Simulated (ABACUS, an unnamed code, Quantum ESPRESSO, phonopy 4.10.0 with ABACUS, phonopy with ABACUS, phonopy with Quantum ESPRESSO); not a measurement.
# Rb3HO (Pm-3m): zone-centre modes from displaced atoms, part 2 of 2

Wanted: relaxed cell and Γ modes of Rb3HO (Pm-3m), from more than one program.

Quantum ESPRESSO 7.5; DFT PBEsol, scalar-relativistic, plane waves, PseudoDojo norm-conserving pseudopotentials (first level; the others are named where they enter).

So far. Step 4 (Forces on displaced atoms, Quantum ESPRESSO PBEsol (own …): The largest force components lie between 0.0056 and 0.050 eV/Å. Step 5 (Force constants by phonopy, Quantum ESPRESSO PBEsol …): The lowest optical mode at Γ is imaginary, 155i cm⁻¹.

The structure was built from a prototype and need not be the compound's stable phase.

## (6) The level's own cell, ABACUS PBEsol

A level has its own equilibrium cell, which is sought here. Plane waves with PseudoDojo NC potentials: the basis doesn't move with the atoms and converges with the cutoff.

This step: DFT PBEsol, scalar-relativistic, plane waves, PseudoDojo norm-conserving pseudopotentials (ABACUS 3.10.1).

File relax.py:

```python
import os
import numpy as np
from ase.io import read, write
import re
import subprocess
from ase.calculators.calculator import Calculator, all_changes
from ase.data import atomic_masses, atomic_numbers
from ase.units import Bohr, GPa
from ase.constraints import FixSymmetry
from ase.optimize import BFGS
from ase.filters import FrechetCellFilter

INPUT = """INPUT_PARAMETERS
calculation scf
basis_type pw
dft_functional pbesol
ecutwfc 88.0
pseudo_dir ../pseudo
smearing_method gauss
smearing_sigma 0.002
scf_thr 1e-10
scf_nmax 200
mixing_type broyden
mixing_beta 0.5
symmetry 1
cal_force 1
cal_stress 1
"""
KPT = "K_POINTS\n0\nGamma\n4 4 4 0 0 0\n"


class Abacus(Calculator):
    implemented_properties = ['energy', 'free_energy', 'forces', 'stress']

    def calculate(self, atoms=None, properties=None, system_changes=all_changes):
        super().calculate(atoms, properties, system_changes)
        a, d = self.atoms, self.directory
        elements = list(dict.fromkeys(a.symbols))
        stru = 'ATOMIC_SPECIES\n' + ''.join(f'{e} {atomic_masses[atomic_numbers[e]]:.4f} {e}.upf\n' for e in elements)
        stru += f'\nLATTICE_CONSTANT\n{1 / Bohr:.10f}\n\nLATTICE_VECTORS\n' + ''.join('%.10f %.10f %.10f\n' % tuple(v) for v in a.cell)
        stru += '\nATOMIC_POSITIONS\nDirect\n'
        for e in elements:
            x = a.get_scaled_positions(wrap=False)[a.symbols == e]
            stru += f'\n{e}\n0.0\n{len(x)}\n' + ''.join('%.10f %.10f %.10f 1 1 1\n' % tuple(v) for v in x)
        os.makedirs(d, exist_ok=True)
        for name, text in (('INPUT', INPUT), ('KPT', KPT), ('STRU', stru)):
            open(f'{d}/{name}', 'w').write(text)
        subprocess.run('abacus > abacus.out', shell=True, cwd=d, check=True)
        log = open(f'{d}/OUT.ABACUS/running_scf.log').read()
        if 'convergence has not been achieved' in log:
            raise RuntimeError('SCF not converged')
        rows = lambda head, n, k: np.array([l.split()[-3:] for l in log.split(head)[-1].split('\n') if len(l.split()) == k and re.search(r'\d\.\d', l)][:n], float)
        self.results['energy'] = self.results['free_energy'] = float(re.findall(r'!FINAL_ETOT_IS\s+(\S+)', log)[-1])
        self.results['forces'] = rows('TOTAL-FORCE (eV/Angstrom)', len(a), 4)
        if 'TOTAL-STRESS' in log:
            self.results['stress'] = -rows('TOTAL-STRESS (KBAR)', 3, 3).flat[[0, 4, 8, 5, 2, 1]] * 0.1 * GPa


def calculator(label):
    return Abacus(directory=label)

atoms = read('POSCAR')
atoms.set_constraint(FixSymmetry(atoms, symprec=1e-3))
atoms.calc = calculator('relax')
opt = BFGS(FrechetCellFilter(atoms), trajectory='relax.traj')
if not opt.run(fmax=0.002, steps=80):
    raise RuntimeError('relaxation not converged')
print('cell', atoms.cell.cellpar().round(4), 'volume per atom', round(atoms.get_volume() / len(atoms), 4))
```

File POSCAR:

```
H  O  Rb
 1.0000000000000000
     5.4093627000000009    0.0000000000000000    0.0000000000000000
     0.0000000000000000    5.4093627000000009    0.0000000000000000
     0.0000000000000000    0.0000000000000000    5.4093627000000009
 H   O   Rb 
   1   1   3
Direct
  0.0000000000000000  0.0000000000000000  0.0000000000000000
  0.5000000000000000  0.5000000000000000  0.5000000000000000
  0.5000000000000000  0.5000000000000000  0.0000000000000000
  0.5000000000000000  0.0000000000000000  0.5000000000000000
  0.0000000000000000  0.5000000000000000  0.5000000000000000
```

Run with:

```sh
> OMP_NUM_THREADS=2 python relax.py
```

Output:

```text
Info: Local MPI proc number: 1,OpenMP thread number: 2,Total thread number: 2,Local thread limit: 96
      [clock times left out]
Step          Energy          fmax
BFGS:    0    -2672.501506        0.000783
cell [ 5.4094  5.4094  5.4094 90.     90.     90.    ] volume per atom 31.6569
```

No atom moved by 0.005 Å in the relaxation.

Its volume is that of the first level within 0.05 %. The cutoff is raised for this step, since the stress converges more slowly than the forces and a low one would shrink the cell.

## (7) Forces on displaced atoms, ABACUS PBEsol (own cell)

File forces.py:

```python
import os
import numpy as np
from ase.io import read, write
import re
import subprocess
from ase.calculators.calculator import Calculator, all_changes
from ase.data import atomic_masses, atomic_numbers
from ase.units import Bohr, GPa
from glob import glob

INPUT = """INPUT_PARAMETERS
calculation scf
basis_type pw
dft_functional pbesol
ecutwfc 72.0
pseudo_dir ../pseudo
smearing_method gauss
smearing_sigma 0.002
scf_thr 1e-10
scf_nmax 200
mixing_type broyden
mixing_beta 0.5
symmetry 1
cal_force 1
cal_stress 0
"""
KPT = "K_POINTS\n0\nGamma\n4 4 4 0 0 0\n"


class Abacus(Calculator):
    implemented_properties = ['energy', 'free_energy', 'forces', 'stress']

    def calculate(self, atoms=None, properties=None, system_changes=all_changes):
        super().calculate(atoms, properties, system_changes)
        a, d = self.atoms, self.directory
        elements = list(dict.fromkeys(a.symbols))
        stru = 'ATOMIC_SPECIES\n' + ''.join(f'{e} {atomic_masses[atomic_numbers[e]]:.4f} {e}.upf\n' for e in elements)
        stru += f'\nLATTICE_CONSTANT\n{1 / Bohr:.10f}\n\nLATTICE_VECTORS\n' + ''.join('%.10f %.10f %.10f\n' % tuple(v) for v in a.cell)
        stru += '\nATOMIC_POSITIONS\nDirect\n'
        for e in elements:
            x = a.get_scaled_positions(wrap=False)[a.symbols == e]
            stru += f'\n{e}\n0.0\n{len(x)}\n' + ''.join('%.10f %.10f %.10f 1 1 1\n' % tuple(v) for v in x)
        os.makedirs(d, exist_ok=True)
        for name, text in (('INPUT', INPUT), ('KPT', KPT), ('STRU', stru)):
            open(f'{d}/{name}', 'w').write(text)
        subprocess.run('abacus > abacus.out', shell=True, cwd=d, check=True)
        log = open(f'{d}/OUT.ABACUS/running_scf.log').read()
        if 'convergence has not been achieved' in log:
            raise RuntimeError('SCF not converged')
        rows = lambda head, n, k: np.array([l.split()[-3:] for l in log.split(head)[-1].split('\n') if len(l.split()) == k and re.search(r'\d\.\d', l)][:n], float)
        self.results['energy'] = self.results['free_energy'] = float(re.findall(r'!FINAL_ETOT_IS\s+(\S+)', log)[-1])
        self.results['forces'] = rows('TOTAL-FORCE (eV/Angstrom)', len(a), 4)
        if 'TOTAL-STRESS' in log:
            self.results['stress'] = -rows('TOTAL-STRESS (KBAR)', 3, 3).flat[[0, 4, 8, 5, 2, 1]] * 0.1 * GPa


def calculator(label):
    return Abacus(directory=label)

forces = []
for name in sorted(glob('POSCAR-*')):
    atoms = read(name, format='vasp')
    atoms.calc = calculator(name.replace('POSCAR', 'disp'))
    forces.append(atoms.get_forces())
    print(name, 'energy', round(atoms.get_potential_energy(), 6), 'eV  largest force', round(float(abs(forces[-1]).max()), 5), 'eV/A', flush=True)
np.save('forces.npy', np.array(forces))
```

POSCAR is that of step 6.

File displace.py:

```python
import phonopy
from phonopy.interface.calculator import read_crystal_structure, write_supercells_with_displacements

cell, info = read_crystal_structure('POSCAR', interface_mode='vasp')
ph = phonopy.Phonopy(cell, supercell_matrix=[1, 1, 1], primitive_matrix='P')
ph.generate_displacements(distance=0.02)
write_supercells_with_displacements('vasp', ph.supercell, ph.supercells_with_displacements)
ph.save('phonopy_disp.yaml')
print(len(ph.supercells_with_displacements), 'displaced supercells of', len(ph.supercell), 'atoms')
```

Run with:

```sh
> python displace.py
> OMP_NUM_THREADS=2 python forces.py
```

Output:

```text
Info: Local MPI proc number: 1,OpenMP thread number: 2,Total thread number: 2,Local thread limit: 96
POSCAR-001 energy -2672.491135 eV  largest force 0.00557 eV/A
Info: Local MPI proc number: 1,OpenMP thread number: 2,Total thread number: 2,Local thread limit: 96
POSCAR-002 energy -2672.490772 eV  largest force 0.0351 eV/A
Info: Local MPI proc number: 1,OpenMP thread number: 2,Total thread number: 2,Local thread limit: 96
POSCAR-003 energy -2672.490759 eV  largest force 0.05033 eV/A
```

Worked out from the results:

```yaml
net_force_left_over_by_displaced_cell: 0, 0, 0 eV/Å
```

The largest force components lie between 0.0056 and 0.050 eV/Å.

## (8) From forces to phonons, ABACUS PBEsol (own cell)

File phonons.py:

```python
import numpy as np
import phonopy

ph = phonopy.load('phonopy_disp.yaml', produce_fc=False, is_nac=False)
f = np.load('forces.npy')
ph.forces = f - f.mean(axis=1, keepdims=True)
ph.produce_force_constants()
ph.symmetrize_force_constants()
ph.run_qpoints([[0, 0, 0]])
print('THz', np.round(ph.qpoints.frequencies[0], 3))
ph.set_irreps([0, 0, 0], degeneracy_tolerance=0.05)
ph.show_irreps()
```

Run with:

```sh
> python phonons.py
```

Output:

```text
THz [-4.652 -4.652 -4.652 -0.584 -0.584 -0.584 -0.    -0.     0.     3.95
  3.95   3.95   5.939  5.939  5.939]

-------------------------------
  Irreducible representations
-------------------------------
q-point: [0. 0. 0.]
Point group: m-3m
Point group at q-point: m-3m

Original rotation matrices:

     1         2         3         4         5         6
 --------  --------  --------  --------  --------  --------
  1  0  0  -1  0  0   0 -1  0   0  1  0  -1  0  0   1  0  0
  0  1  0   0 -1  0   1  0  0  -1  0  0   0 -1  0   0  1  0
  0  0  1   0  0 -1   0  0  1   0  0 -1   0  0  1   0  0 -1

     7         8         9        10        11        12
 --------  --------  --------  --------  --------  --------
  0  1  0   0 -1  0   1  0  0  -1  0  0   0 -1  0   0  1  0
 -1  0  0   1  0  0   0 -1  0   0  1  0  -1  0  0   1  0  0
  0  0  1   0  0 -1   0  0 -1   0  0  1   0  0 -1   0  0  1

    13        14        15        16        17        18
 --------  --------  --------  --------  --------  --------
 -1  0  0   1  0  0   0  1  0   0 -1  0   0  0  1   0  0 -1
  0  1  0   0 -1  0   1  0  0  -1  0  0   1  0  0  -1  0  0
  0  0 -1   0  0  1   0  0 -1   0  0  1   0  1  0   0 -1  0

    19        20        21        22        23        24
 --------  --------  --------  --------  --------  --------
  0  0  1   0  0 -1   0  0  1   0  0 -1   0  0  1   0  0 -1
  0 -1  0   0  1  0  -1  0  0   1  0  0   0  1  0   0 -1  0
  1  0  0  -1  0  0   0 -1  0   0  1  0  -1  0  0   1  0  0

    25        26        27        28        29        30
 --------  --------  --------  --------  --------  --------
  0  0 -1   0  0  1   0  0 -1   0  0  1   0  0 -1   0  0  1
  1  0  0  -1  0  0   0 -1  0   0  1  0  -1  0  0   1  0  0
  0 -1  0   0  1  0  -1  0  0   1  0  0   0  1  0   0 -1  0

    31        32        33        34        35        36
 --------  --------  --------  --------  --------  --------
  0  0 -1   0  0  1   0  1  0   0 -1  0   1  0  0  -1  0  0
[...]
37        38        39        40        41        42
 --------  --------  --------  --------  --------  --------
[...]
43        44        45        46        47        48
 --------  --------  --------  --------  --------  --------
[...]
Transformation matrix:

 1.000  0.000  0.000
 0.000  1.000  0.000
 0.000  0.000  1.000

Rotation matrices after transformation matrix:

     E         i        C4        S4       C4^2       sgh
 --------  --------  --------  --------  --------  --------
[...]
C4        S4       C4^2       sgh       C2        sgd
 --------  --------  --------  --------  --------  --------
[...]
C4^2       sgh       C2        sgd       C3        S6
 --------  --------  --------  --------  --------  --------
[...]
C2        sgd       C3        S6        C4        S4
 --------  --------  --------  --------  --------  --------
[...]
C3        S6        C2        sgd       C3        S6
 --------  --------  --------  --------  --------  --------
[...]
C4        S4        C3        S6        C4        S4
 --------  --------  --------  --------  --------  --------
[...]
0  1  0   0 -1  0   0  0  1   0  0 -1   0  0  1   0  0 -1
  1  0  0  -1  0  0   1  0  0  -1  0  0   0 -1  0   0  1  0

    C3        S6        C2        sgd       C3        S6
 --------  --------  --------  --------  --------  --------
  0 -1  0   0  1  0  -1  0  0   1  0  0   0 -1  0   0  1  0
  0  0  1   0  0 -1   0  0  1   0  0 -1   0  0 -1   0  0  1
 -1  0  0   1  0  0   0  1  0   0 -1  0   1  0  0  -1  0  0

    C2        sgd       C3        S6        C4        S4
 --------  --------  --------  --------  --------  --------
 -1  0  0   1  0  0   0  1  0   0 -1  0   1  0  0  -1  0  0
  0  0 -1   0  0  1   0  0 -1   0  0  1   0  0 -1   0  0  1
  0 -1  0   0  1  0  -1  0  0   1  0  0   0  1  0   0 -1  0

Character table:

  1 (  -4.652): T1u
    ( 3,   0.0) ( 3, 180.0) ( 1,   0.0) ( 1, 180.0) ( 1, 180.0) ( 1,   0.0)
    ( 1,   0.0) ( 1, 180.0) ( 1, 180.0) ( 1,   0.0) ( 1, 180.0) ( 1,   0.0)
    ( 1, 180.0) ( 1,   0.0) ( 1, 180.0) ( 1,   0.0) ( 0,   0.0) ( 0,   0.0)
    ( 1, 180.0) ( 1,   0.0) ( 0,   0.0) ( 0,   0.0) ( 1,   0.0) ( 1, 180.0)
    ( 0,   0.0) ( 0,   0.0) ( 1, 180.0) ( 1,   0.0) ( 0,   0.0) ( 0,   0.0)
    ( 1,   0.0) ( 1, 180.0) ( 0,   0.0) ( 0,   0.0) ( 1,   0.0) ( 1, 180.0)
    ( 0,   0.0) ( 0,   0.0) ( 1, 180.0) ( 1,   0.0) ( 0,   0.0) ( 0,   0.0)
    ( 1, 180.0) ( 1,   0.0) ( 0,   0.0) ( 0,   0.0) ( 1,   0.0) ( 1, 180.0)

  4 (  -0.584): T2u
    ( 3,   0.0) ( 3, 180.0) ( 1, 180.0) ( 1,   0.0) ( 1, 180.0) ( 1,   0.0)
    ( 1, 180.0) ( 1,   0.0) ( 1, 180.0) ( 1,   0.0) ( 1,   0.0) ( 1, 180.0)
    ( 1, 180.0) ( 1,   0.0) ( 1,   0.0) ( 1, 180.0) ( 0,   0.0) ( 0,   0.0)
    ( 1,   0.0) ( 1, 180.0) ( 0,   0.0) ( 0,   0.0) ( 1, 180.0) ( 1,   0.0)
    ( 0,   0.0) ( 0,   0.0) ( 1,   0.0) ( 1, 180.0) ( 0,   0.0) ( 0,   0.0)
    ( 1, 180.0) ( 1,   0.0) ( 0,   0.0) ( 0,   0.0) ( 1, 180.0) ( 1,   0.0)
    ( 0,   0.0) ( 0,   0.0) ( 1,   0.0) ( 1, 180.0) ( 0,   0.0) ( 0,   0.0)
    ( 1,   0.0) ( 1, 180.0) ( 0,   0.0) ( 0,   0.0) ( 1, 180.0) ( 1,   0.0)

  7 (  -0.000): T1u
[...]
10 (   3.950): T1u
[...]
13 (   5.939): T1u
    ( 3,   0.0) ( 3, 180.0) ( 1,   0.0) ( 1, 180.0) ( 1, 180.0) ( 1,   0.0)
    ( 1,   0.0) ( 1, 180.0) ( 1, 180.0) ( 1,   0.0) ( 1, 180.0) ( 1,   0.0)
    ( 1, 180.0) ( 1,   0.0) ( 1, 180.0) ( 1,   0.0) ( 0,   0.0) ( 0,   0.0)
    ( 1, 180.0) ( 1,   0.0) ( 0,   0.0) ( 0,   0.0) ( 1,   0.0) ( 1, 180.0)
    ( 0,   0.0) ( 0,   0.0) ( 1, 180.0) ( 1,   0.0) ( 0,   0.0) ( 0,   0.0)
    ( 1,   0.0) ( 1, 180.0) ( 0,   0.0) ( 0,   0.0) ( 1,   0.0) ( 1, 180.0)
    ( 0,   0.0) ( 0,   0.0) ( 1, 180.0) ( 1,   0.0) ( 0,   0.0) ( 0,   0.0)
    ( 1, 180.0) ( 1,   0.0) ( 0,   0.0) ( 0,   0.0) ( 1,   0.0) ( 1, 180.0)
```

Numbers from this step:

| Quantity | Value |
| --- | --- |
| lowest optical zone-centre mode | -155.2 cm⁻¹ |

No LO-TO term; unit eigenvectors of the mass-weighted matrix. Modes at Γ, with each element's share of the kinetic energy (negative means imaginary):

```
mode  frequency (cm⁻¹)  symmetry  H %  O %  Rb %
   1            -155.2       T1u   69   11    20
   2            -155.2       T1u   69   11    20
   3            -155.2       T1u   69   11    20
   4             -19.5       T2u    0    0   100
   5             -19.5       T2u    0    0   100
   6             -19.5       T2u    0    0   100
   7               0.0       T1u    0    6    94
   8               0.0       T1u    0    6    94
   9               0.0       T1u    0    6    94
  10             131.8       T1u   24    1    74
  11             131.8       T1u   24    1    74
  12             131.8       T1u   24    1    74
  13             198.1       T1u    7   82    12
  14             198.1       T1u    7   82    12
  15             198.1       T1u    7   82    12
```

The highest optical mode goes from 198.1 cm⁻¹ in the first level to 198.1 cm⁻¹ in its own cell, of the same volume.

## (9) The two compared: Quantum ESPRESSO PBEsol PseudoDojo 72 (own cell) and ABACUS PBEsol PseudoDojo 72 (own cell)

Modes are matched by rank at each shared wavevector, so modes of unlike symmetry can be paired where their order differs.

Numbers from this step:

| Item | Value |
| --- | --- |
| root-mean-square difference | 0.04 cm⁻¹ |
| largest difference | 0.04 cm⁻¹ |

Mode numbers are those of the first run; the acoustic modes at Γ are left out. Frequencies side by side, by row:

```
q (reciprocal lattice)  mode  Quantum ESPRESSO PBEsol PseudoDojo 72 (own cell) (cm⁻¹)  ABACUS PBEsol PseudoDojo 72 (own cell) (cm⁻¹)
                 0 0 0     1                                                   -155.1                                         -155.2
                 0 0 0     2                                                   -155.1                                         -155.2
                 0 0 0     3                                                   -155.1                                         -155.2
                 0 0 0     4                                                   -19.43                                         -19.47
                 0 0 0     5                                                   -19.43                                         -19.47
                 0 0 0     6                                                   -19.43                                         -19.47
                 0 0 0    10                                                    131.8                                          131.8
                 0 0 0    11                                                    131.8                                          131.8
                 0 0 0    12                                                    131.8                                          131.8
                 0 0 0    13                                                    198.1                                          198.1
                 0 0 0    14                                                    198.1                                          198.1
                 0 0 0    15                                                    198.1                                          198.1
```

The largest difference on the solved modes is 0.04 cm⁻¹, 0.020 % of the first level's highest frequency.

## (10) All levels side by side

Results are set side by side.

Optical modes at the zone centre, no LO-TO term. Levels:

```
                                           level  volume (Å³/atom)  highest (cm⁻¹)  median (cm⁻¹)  lowest optical (cm⁻¹)  imaginary modes
Quantum ESPRESSO PBEsol PseudoDojo 72 (own cell)             31.66           198.1           56.2                 -155.1                6
          ABACUS PBEsol PseudoDojo 72 (own cell)             31.66           198.1           56.1                 -155.2                6
```

The highest mode spans 198.1 to 198.1 cm⁻¹ over the rows.

## (11) Outcome

```yaml
space_group_after_relaxation: Pm-3m
highest_and_lowest_optical_mode_quantum_espresso_pbesol_pseudodojo_72_own_cell: 198 and -155 cm⁻¹
highest_and_lowest_optical_mode_abacus_pbesol_pseudodojo_72_own_cell: 198 and -155 cm⁻¹
highest_optical_zone_centre_mode_no_lo_to_term_first_level: 198.1 cm⁻¹
```

With Quantum ESPRESSO PBEsol the optical modes of Rb3HO at the zone centre run from 155i to 198 cm⁻¹, so the structure is a saddle point at this level. Without the LO-TO term the highest polar mode is the transverse one. Each in its own relaxed cell, ABACUS PBEsol PseudoDojo 72 misses Quantum ESPRESSO PBEsol PseudoDojo 72 by 0.020 % of its highest frequency (root mean square). Imaginary modes count as negative numbers here; near zero a small change of the force constants moves a frequency far, so these shares overstate differences in soft modes and another measure could rank the levels otherwise. Where modes are paired by rank, a crossing of modes can hide larger changes than these shares show. Every level has imaginary modes at the zone centre, so this structure is a saddle point. No LO-TO term was added to the displaced-cell results, so polar modes near Γ lack their splitting. These are harmonic frequencies at zero temperature: anharmonic shifts and linewidths and thermal expansion are left out. The unnamed code's run uses PAW files made for PBE under another functional. The structure is a hypothetical one, built on a prototype.

[Host names and launcher messages were left out of these logs when they were recorded.]

[Logs are printed without paths, hosts, clocks, repeated set-up lines and the standing remarks that a program may print on its own settings, such as how far it seeks lower states.]

[Hosts, paths, dates, database ids (printed as entryN), source tags and the programs' standing remarks are cut or masked in the printed files.]
